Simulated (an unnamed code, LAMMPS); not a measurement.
# Glassy 83GeO2-8Al2O3-8SrO (mol %) (111 atoms) in motion, part 3 of 3

Wanted: a short trajectory of glassy 83GeO2-8Al2O3-8SrO (mol %) (111 atoms) with its pair distributions.

unnamed code; Kohn-Sham DFT, PBE, PAW (set soft_2), plane waves.

The cell: 30 Ge, 6 Al, 3 Sr and 72 O. The quench rate of 10 K/ps is orders of magnitude faster than experiment. The starting topology of bonds comes from the classical model. Only the Γ point is sampled, in a cell whose shortest periodic width is 12 Å.

So far, density (g/cm³): step 4 (local order late in the run) 3.73.

## Step 5: Single point at the last frame

The last frame is solved once more, with the analyses that the dynamics left out.

The input, input.yaml:

```yaml
crystal:
  lattice:
    - [11.8657, 0.0, 0.0]
    - [0.0, 11.8657, 0.0]
    - [0.0, 0.0, 11.8657]
  atoms:
    - { symbol: Ge, position: [0.90385, 0.95901, 0.808] }
    - { symbol: Ge, position: [0.45629, 0.48678, 0.20461] }
    - { symbol: Ge, position: [0.49507, 0.03667, 0.65601] }
    - { symbol: Ge, position: [0.19323, 0.68057, 0.86587] }
    - { symbol: Ge, position: [0.99352, 0.9874, 0.20475] }
    - { symbol: Ge, position: [0.65875, 0.37422, 0.811] }
    - { symbol: Ge, position: [0.91531, 0.3221, 0.61808] }
    - { symbol: Ge, position: [0.46763, 0.9954, 0.36162] }
    - { symbol: Ge, position: [0.34689, 0.29193, 0.74513] }
    - { symbol: Ge, position: [0.29447, 0.43992, 0.96493] }
    - { symbol: Ge, position: [0.58018, 0.20769, 0.9756] }
    - { symbol: Ge, position: [0.18097, 0.03517, 0.4291] }
    - { symbol: Ge, position: [0.10727, 0.74301, 0.13118] }
    - { symbol: Ge, position: [0.16618, 0.34413, 0.1761] }
    - { symbol: Ge, position: [0.93611, 0.57025, 0.48467] }
    - { symbol: Ge, position: [0.69116, 0.38871, 0.17114] }
    - { symbol: Ge, position: [0.31287, 0.12588, 0.08256] }
    - { symbol: Ge, position: [0.95097, 0.69899, 0.75086] }
    - { symbol: Ge, position: [0.53607, 0.38567, 0.57336] }
    - { symbol: Ge, position: [0.76101, 0.96723, 0.35189] }
    - { symbol: Ge, position: [0.91929, 0.54029, 0.10186] }
    - { symbol: Ge, position: [0.45174, 0.62441, 0.46437] }
    - { symbol: Ge, position: [0.18785, 0.48486, 0.40277] }
    - { symbol: Ge, position: [0.45945, 0.76407, 0.70926] }
    - { symbol: Ge, position: [0.68179, 0.96213, 0.99937] }
    - { symbol: Ge, position: [0.14953, 0.2683, 0.5572] }
    - { symbol: Ge, position: [0.71442, 0.71684, 0.38582] }
    - { symbol: Ge, position: [0.68209, 0.6457, 0.82605] }
    - { symbol: Ge, position: [0.0501, 0.14234, 0.96595] }
    - { symbol: Ge, position: [0.77278, 0.09947, 0.60485] }
    - { symbol: Al, position: [0.50306, 0.78229, 0.9759] }
    - { symbol: Al, position: [0.29886, 0.8942, 0.21821] }
    - { symbol: Al, position: [0.72116, 0.73146, 0.09528] }
    - { symbol: Al, position: [0.53811, 0.26444, 0.349] }
    - { symbol: Al, position: [0.50991, 0.74609, 0.23365] }
    - { symbol: Al, position: [0.91928, 0.37218, 0.88427] }
    - { symbol: Sr, position: [0.16422, 0.73116, 0.56221] }
    - { symbol: Sr, position: [0.88952, 0.2461, 0.32551] }
    - { symbol: Sr, position: [0.24477, 0.98788, 0.76447] }
    - { symbol: O, position: [0.4761, 0.13511, 0.29573] }
    - { symbol: O, position: [0.29411, 0.98091, 0.1093] }
    - { symbol: O, position: [0.56488, 0.25798, 0.83484] }
    - { symbol: O, position: [0.28321, 0.57892, 0.4552] }
    - { symbol: O, position: [0.43941, 0.87543, 0.28101] }
    - { symbol: O, position: [0.40636, 0.36641, 0.64318] }
    - { symbol: O, position: [0.69659, 0.88127, 0.12326] }
    - { symbol: O, position: [0.19821, 0.10107, 0.96894] }
    - { symbol: O, position: [0.24804, 0.21889, 0.18209] }
    - { symbol: O, position: [0.05768, 0.57709, 0.39829] }
    - { symbol: O, position: [0.64126, 0.70556, 0.96841] }
    - { symbol: O, position: [0.8003, 0.92786, 0.91015] }
    - { symbol: O, position: [0.43943, 0.00485, 0.51589] }
    - { symbol: O, position: [0.19398, 0.79072, 0.24078] }
    - { symbol: O, position: [0.96722, 0.65281, 0.60919] }
    - { symbol: O, position: [0.57731, 0.71142, 0.4422] }
    - { symbol: O, position: [0.81371, 0.83593, 0.40746] }
    - { symbol: O, position: [0.94973, 0.39388, 0.73069] }
    - { symbol: O, position: [0.55433, 0.26756, 0.49748] }
    - { symbol: O, position: [0.64677, 0.51227, 0.88555] }
    - { symbol: O, position: [0.76538, 0.08427, 0.4512] }
    - { symbol: O, position: [0.82216, 0.44487, 0.17567] }
    - { symbol: O, position: [0.34231, 0.33029, 0.88691] }
    - { symbol: O, position: [0.05566, 0.04553, 0.33276] }
    - { symbol: O, position: [0.61347, 0.9628, 0.34813] }
    - { symbol: O, position: [0.01376, 0.27298, 0.91524] }
    - { symbol: O, position: [0.66474, 0.10652, 0.02615] }
    - { symbol: O, position: [0.44447, 0.16406, 0.02028] }
    - { symbol: O, position: [0.3941, 0.69816, 0.59314] }
    - { symbol: O, position: [0.99032, 0.84721, 0.75624] }
    - { symbol: O, position: [0.66508, 0.72165, 0.24437] }
    - { symbol: O, position: [0.1728, 0.3976, 0.50727] }
    - { symbol: O, position: [0.05435, 0.60026, 0.15893] }
    - { symbol: O, position: [0.17551, 0.96354, 0.54934] }
    - { symbol: O, position: [0.99873, 0.10627, 0.10964] }
    - { symbol: O, position: [0.41944, 0.1469, 0.72105] }
    - { symbol: O, position: [0.94018, 0.47986, 0.96985] }
    - { symbol: O, position: [0.22006, 0.17517, 0.45873] }
    - { symbol: O, position: [0.8443, 0.01681, 0.24084] }
    [... 27 atom lines left out ...]
    - { symbol: O, position: [0.44811, 0.36222, 0.28983] }
    - { symbol: O, position: [0.18339, 0.74153, 0.99915] }
    - { symbol: O, position: [0.78847, 0.24693, 0.59631] }
    - { symbol: O, position: [0.60968, 0.51427, 0.20531] }
    - { symbol: O, position: [0.78934, 0.32091, 0.85521] }
    - { symbol: O, position: [0.46564, 0.91252, 0.72583] }
kpoints:
  mp_grid: { grid: [1, 1, 1] }
hamiltonian:
  xc: pbe
scf:
  occupations: { method: fixed }
output:
  forces: true
  stress: true
  populations: true
  dos:
    method: { smearing: { sigma: 0.08 } }
    de: 0.1
    projected: { site_lists: { Al: [Al], Ge: [Ge], O: [O], Sr: [Sr] } }
  eigenvalues: true
  write_density: true
  write_potential: true
  volumetric_format: npy
```

Started as:

```console
dft run input.yaml --threads 4 --pin off --max-ram 8192MiB --backend cpu --events-out ev --progress --plain --runs-dir out
```

Numbers of over 12 decimals in the logs are rounded to 6 here.

The program printed:

```text
[...]
Crystal: 111 atoms, lattice volume = 1670.629 Å³
Basis set: ecut = 420 eV, 32675 PW (Γ), exchange–correlation on 160×160×160 points (8 copies of the dense FFT grid, shifted against one another)
Bands: 561, of which v1, the nominal top of the filled ones, is band 450 counted from 1 (449 counted from 0)
Symmetry: 1 space group operations
[...]
k-points: 1
[...]
SCF iter   1: F=—  HF=-183571.570447 eV  |F-HF|=—  |Δ(HF+E_count)|=         —  Δρ=2.66e-3  dr2=1.27e-1  ethr=1.77e-3  ⟨swp⟩=5.0  Hψ=2025  notcnv=0  defer=109
[...]
SCF iter  10: F=-183571.576398 eV  HF=-183571.576398 eV  |F-HF|=1.66e-8  |Δ(HF+E_count)|=   8.23e-8  Δρ=1.15e-6  dr2=2.09e-8  ethr=1.11e-11  ⟨swp⟩=18.0  Hψ=5007  notcnv=0
SCF 1 converged in 10 iterations: F = -183571.576398 eV  dr2 = 2.09e-8
[...]
SCF converged after 10 iterations
Free energy (F): -183571.576398 eV
[...]
Internal energy: -183571.576398 eV  (E = F + TS)
E sigma→0 (E₀):  -183571.576398 eV
Fermi energy:    4.535482 eV
[...]
--- Forces (eV/Å), atoms counted from 1 ---
  atom   1  Ge     1.52819894     1.80209718    -0.60759456
  atom   2  Ge     1.04162644    -1.38737722     2.13852397
  atom   3  Ge     0.03200738     1.43379156    -3.44433873
  atom   4  Ge    -0.06556485    -0.07597288    -0.67861977
  atom   5  Ge    -0.47069164     3.35890191     1.34388960
  atom   6  Ge     1.34748033     0.81678672     1.73154027
  atom   7  Ge    -0.52769192    -0.33327457    -2.93259118
  atom   8  Ge    -0.18560803     4.20197216     1.42718749
  atom   9  Ge    -0.43546275    -3.21818495    -0.13011252
  atom  10  Ge     0.29364346     1.76634406     1.89920197
  atom  11  Ge    -1.92205260     1.09790872     1.10340328
  atom  12  Ge     0.49972681     1.01091222    -2.38497129
  atom  13  Ge    -0.16494809    -1.23104955     0.28210415
  atom  14  Ge    -1.87288027    -0.81634399     1.39408752
[...]
atom 110  O     -2.42109448    -0.60414042    -0.32253882
  atom 111  O     -1.13475493    -0.52972446     0.39661895
  max |Σ_I F_I| component: 4.46e-5 eV/Å
--- Stress (GPa, compression-positive) ---
       -0.145781      -0.329380      -0.017941
       -0.329383       1.383573      -1.178927
       -0.017939      -1.178926      -0.991183
  P = ⅓ Tr σ = 0.0822 GPa (0.822 kbar)
--- Band table (eV) ---
[...]
--- Löwdin populations: 111 sites ---
  site symbol       q [e]
     0     Ge     12.4942
     1     Ge     12.4729
     2     Ge     12.4424
[...]
110      O      6.7515
  spilling = 0.005788 (of n_electrons = 900.000000)
```

Elapsed: 53 s, on 4 threads of Arm Neoverse V1, shared host; peak memory 2.6 GiB; 3.4 min of CPU time.

The run gave:

- free energy: -183571.5764 eV
- free energy per atom: -1653.7980 eV/atom
- SCF cycles: 10
- pressure: 0.0822 GPa
- r.m.s. force component: 1.16 eV/Å
- longest force: 4.442 eV/Å
- Fermi energy: 4.535 eV
- gap (highest filled to lowest empty level): 1.063 eV
- spilling of the projection: 0.005788

Length of the force by element:

```
element  coordination  atoms  mean length of the force (eV/Å)  spread  least  most
     Al           all      6                             2.01   0.619  0.982  3.04
     Ge           all     30                             2.40    1.00  0.686  4.44
      O           all     72                             1.58   0.704  0.223  3.31
     Sr           all      3                            0.814   0.282  0.466  1.16
```

Löwdin charges by element (they lack the spilled electrons, 0.047 e an atom on average):

```
element  coordination  atoms  mean charge (e)  spread   least    most
     Al           all      6             1.33  0.0219    1.31    1.38
     Ge           all     30             1.56  0.0353    1.51    1.65
      O           all     72           -0.764  0.0535  -0.968  -0.687
     Sr           all      3             1.81  0.0084    1.80    1.82
```

Density of states as counts of states in windows of 1 eV (from the Fermi level), total and the larger projections:

```
from (eV)  to (eV)  total   O p  Ge p  Ge s   O s
      -18      -17   51.9   0.5   6.5   0.8  40.2
      -17      -16   18.8   0.2   1.3   0.2  10.0
      -16      -15   11.9   0.2   0.2   0.1   2.4
      -15      -14    2.2   0.1   0.1   0.0   0.5
      -14      -11    0.0   0.0   0.0   0.0   0.0
      -11      -10    7.5   4.2   0.2   2.6   0.4
      -10       -9   13.8   7.8   0.6   4.3   0.9
       -9       -8   17.5  10.2   1.2   4.5   1.2
       -8       -7   15.6   9.8   1.6   2.8   1.0
       -7       -6   26.8  19.2   4.8   1.1   0.6
       -6       -5   40.9  30.5   7.4   0.6   0.8
       -5       -4   45.0  35.2   5.7   0.7   1.8
       -4       -3   72.5  62.9   4.6   0.5   2.2
       -3       -2   93.7  87.6   2.2   0.3   1.2
       -2       -1   78.6  75.2   1.0   0.2   0.6
       -1        0   18.9  18.1   0.3   0.0   0.1
        0        1    1.4   1.2   0.0   0.1   0.0
        1        2    3.4   0.9   0.3   1.4   0.5
        2        3   11.1   3.2   1.2   4.5   1.5
        3        4   14.4   4.1   2.0   5.4   1.9
        4        5   19.3   4.9   4.2   5.8   2.2
```

The curve was stored every 0.10 eV, coarse against its broadening of 0.08 eV, so these counts are rough.

With fixed occupations the program's Fermi level is the highest filled level; weight inside the gap is the broadening of levels at its edges.

Between -26 and -18 eV lie 377 more states.

The levels nearest the highest filled one (over half full), pooled over k-points and spins:

```
level less the highest filled one (eV)  occupation
                                -0.799           2
                                -0.749           2
                                -0.649           2
                                -0.548           2
                                -0.389           2
                                     0           2
                                  1.06           0
                                  1.94           0
                                  2.33           0
                                  2.47           0
                                  2.53           0
                                  2.78           0
```

Electrostatic potential energy in the ac plane at fractional y = 0.258, with atoms of Ge and Al and Sr and O within 0.2 Å of it. With pseudopotentials it is smooth inside the atoms' cores, unlike the true potential.

Ten even steps from '0' (-35 eV) to '9' (12 eV), each cell a mean:
```
568999999999999985212589999999997
006999999999999986445789999999982
127999999998999997446889998999984
889999999888889982003889988999999
999999998753468995115889999999999
999999877510137899888989999999999
999995002520147899999999999998889
899984002764578999999999999887678
888765458888899999999999842564347
676311258999999999999999500165456
025200047999999997579999843587762
357411368999999981017999999998885
998876789999999982027999999988899
999999999999999876578999999877788
899999999999998755557899998631257
899999999999998657756888987200016
899999999999999755557733787200016
999999999999999987788855898632358
999987765799999999999999998877889
999877631499999999999999999999999
999887776799999999999999999999999
999988899999999999998899999999999
999999999999999998776789999999999
999999999999999986434689999999999
```
Columns run along a (11.9 Å; values clipped at the 3rd and 97th percentile), rows up along c (11.9 Å). Atoms in or near the plane, at fractional coordinates: Ge at (0.15, 0.56), Al at (0.54, 0.35), Sr at (0.89, 0.33), O at (0.56, 0.83), O at (0.55, 0.50), O at (0.01, 0.92), O at (0.21, 0.70), O at (0.79, 0.60).

Valence density in the ac plane at fractional y = 0.258, with atoms of Ge and Al and Sr and O within 0.2 Å of it. It is the smooth field of the valence electrons, not physical close to the nuclei.

Values in e/Å³, 13 rows by 16 columns, each cell a mean:
```
 3  1  0  0  0  0  0  0  0  1  0  0  0  0  0  1
 3  0  0  0  0  0  0  0  2  3  0  0  1  0  0  1
 0  0  0  0  0  1  1  0  2  3  0  0  0  0  0  0
 0  0  1  4  1  4  1  0  0  0  0  0  0  0  0  0
 0  0  1  2  1  0  0  0  0  0  0  0  2  1  1  0
 2  2 16  2  0  0  0  0  1  1  0  0  4  2  0  1
 1  0  2  1  0  0  0  0  3  3  0  0  0  0  0  1
 0  0  0  0  0  0  0  0  1  1  0  0  0  0  1  0
 0  0  0  0  0  0  0  0  0  0  1  1  0  2  2  1
 0  0  0  0  0  0  0  0  0  0  1  1  0  1  1  1
 0  0  0  2  2  0  0  0  0  0  0  0  0  0  0  0
 0  0  0  0  0  0  0  0  0  0  0  0  0  0  0  0
 0  0  0  0  0  0  0  0  0  1  1  0  0  0  0  0
```
Columns run along a (11.9 Å), rows up along c (11.9 Å). Atoms in or near the plane, at fractional coordinates: Ge at (0.15, 0.56), Al at (0.54, 0.35), Sr at (0.89, 0.33), O at (0.56, 0.83), O at (0.55, 0.50), O at (0.01, 0.92), O at (0.21, 0.70), O at (0.79, 0.60).

Mean Löwdin charges: Al +1.33, Ge +1.56, O -0.76, Sr +1.81 e (they miss 0.58 % of the electrons, so they add up to more than the cell's charge). The largest share in the top eV of filled states is O p (97 % of the projected weight), and in the lowest eV of empty states Ge s (41 % of the projected weight).

Local excerpt of 10 atoms (numbers count through the whole input) about Ge8, which bears the longest force; x, y, z are measured from there.

```
atom      x      y      z  distance (Å)  bonds  Löwdin charge (e)     Fx     Fy  Fz (eV/Å)
 Ge8   0.00   0.00   0.00          0.00      5               1.56  -0.19   4.20       1.43
 O44  -0.33  -1.42  -0.96          1.75      3              -0.78  -0.25  -2.67      -0.43
 O64   1.73  -0.39  -0.16          1.78      2              -0.76   1.94  -1.14      -0.13
 O40   0.10   1.66  -0.78          1.84      2              -0.79   0.48  -0.59       0.99
 O52  -0.33   0.11   1.83          1.86      2              -0.76   0.45  -0.14       0.33
 O80  -2.05   0.05  -0.30          2.07      3              -0.76  -0.75  -0.83       0.05
Al32  -2.00  -1.20  -1.70          2.89      4               1.33   0.52  -0.50       2.04
Al34   0.84   3.19  -0.15          3.30      4               1.33   0.71  -1.46      -1.06
Al35   0.50  -2.96  -1.52          3.36      4               1.32  -0.71   0.65       0.19
Ge20   3.48  -0.33  -0.12          3.50      4               1.54  -1.41   0.61       1.20
```

The column of bonds counts only the pairs O-Ge within 2.27 Å, O-Al within 2.33 Å, O-Sr within 3.27 Å; other neighbours, such as metal atoms beside each other in a compound, aren't counted, and periodic images can show an atom twice.

## Step 6: Summary of results

| Property | Result |
| --- | --- |
| mean temperature, second half | 717.8 K |
| temperature swing, second half | 38.42 K |
| slope of the conserved energy against time, by least squares | -0.1498 meV/atom/ps |
| free energy per atom | -1653.7980 eV/atom |
| pressure | 0.0822 GPa |
| r.m.s. force component | 1.16 eV/Å |
| gap (highest filled to lowest empty level) | 1.063 eV |
| wall time of the 2 DFT runs | 28 min |

**Reading.** Over the second half of 91 fs the temperature averages 718 K with swings of 38 K r.m.s. The conserved energy stays within 0.12 meV/atom, peak to peak. The mean temperature of 718 K lies well off the 600 K of the input, so the thermostat hasn't yet brought the run to equilibrium. The run spans 0.09 ps, too short for its means to be equilibrium values. 89 % of the oxygens bridge two formers (Ge and Al) and 4 % are non-bridging; 7 % join three. The highest filled and lowest empty levels differ by 1.06 eV (at Γ alone); a semilocal functional tends to put such gaps too low. In a disordered cell it changes from sample to sample, and tail or defect levels can set it.

What to keep in mind: The pressure of a single frame lacks the kinetic term, about 0.66 GPa here.

[Logs are printed without paths, hosts, clocks, repeated set-up lines and the standing remarks that a program may print on its own settings, such as how far it seeks lower states.]

[Hosts, paths, dates, database ids (printed as entryN), source tags and the programs' standing remarks are cut or masked in the printed files.]
